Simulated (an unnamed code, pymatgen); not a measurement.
## An unknown phase: cell and symmetry from its lines

Radiation: X-rays of λ = 0.8266 Å. One phase. It contains Pb, Cu, S and O.

The pattern is calculated, not measured: kinematic powder X-ray diffraction, neutral independent atoms without anomalous dispersion, Lorentz-polarisation factor of an unpolarised beam without monochromator (pymatgen; no thermal factor). Listed are lines of intensity 2 or more between 0° and 45°, the first 20.

2θ in degrees (relative intensity): 6.926 (3.0), 12.066 (48), 13.877 (14), 17.096 (53), 18.428 (100), 22.085 (28), 24.269 (27), 27.185 (13), 27.963 (8.8), 28.062 (10), 30.553 (9.5), 30.644 (49), 32.958 (18), 34.588 (9.4), 36.759 (2.9), 37.356 (15), 37.433 (4.6), 38.825 (11), 39.395 (9.1), 39.468 (11)

Q: What are the crystal system, the lattice parameters and the possible space groups?

The lines index on tetragonal axes, where 1/d² = (h² + k²)/a² + l²/c². Least squares over the listed lines gives 1/a² = 0.064669 and 1/c² = 0.021358 Å⁻².

```
2θ (°)  1/d² obs  hkl  1/d² calc
 6.926   0.02136  001    0.02136
12.066   0.06467  100    0.06467
13.877   0.08543  002    0.08543
17.096   0.12934  110    0.12934
18.428   0.15010  102    0.15010
22.085   0.21477  112    0.21477
24.269   0.25868  200    0.25868
27.185   0.32334  210    0.32335
27.963   0.34174  004    0.34173
28.062   0.34411  202    0.34411
30.553   0.40640  104    0.40640
30.644   0.40877  212    0.40878
32.958   0.47106  114    0.47107
34.588   0.51735  220    0.51735
36.759   0.58203  300    0.58202
37.356   0.60041  204    0.60041
37.433   0.60280  222    0.60279
38.825   0.64670  310    0.64669
39.395   0.66507  214    0.66508
39.468   0.66744  302    0.66745
```

Cell: a = 3.9323 Å, c = 6.8425 Å; volume 105.8 Å³.

In the true structure no condition holds for general hkl: the lattice is primitive. The space group sets no further condition on zones or rows. Absences alone leave P4, P-4, P4/m, P422, P4mm, P-42m, P-4m2 and P4/mmm; intensities must choose among them.

The lines alone don't give the cell's content. In the model, 1 formula unit of CuPb2SO2 fills the cell, 17.6 Å³ a site, density 8.51 g/cm³.

Structure used (CuPb₂SO₂, P4/mmm (no. 123)):

```
site  atom    x    y       z
  2h    Pb  1/2  1/2  0.2443
  1b    Cu    0    0     1/2
  1a     S    0    0       0
  2e     O  1/2    0     1/2
```

The structure is made up (other elements in a known structure type) and was relaxed with DFT (PBE) in that symmetry; it need not be stable.

Run times and hardware (CuPb2SO2), all on 4 threads of Arm Neoverse V2, shared host:

| program | run | level | atoms | k-mesh | cutoff | wall time |
| --- | --- | --- | --- | --- | --- | --- |
| pymatgen | X-ray powder pattern | – | – | – | – | 1.4 s |
| unnamed code | cell relaxation | PBE, spin-polarised | 6 | 7×7×4 | 420 eV | 71 s |

[Logs are printed without paths, hosts, clocks, repeated set-up lines and the standing remarks that a program may print on its own settings, such as how far it seeks lower states.]

[A formula made up here can match a known compound.]
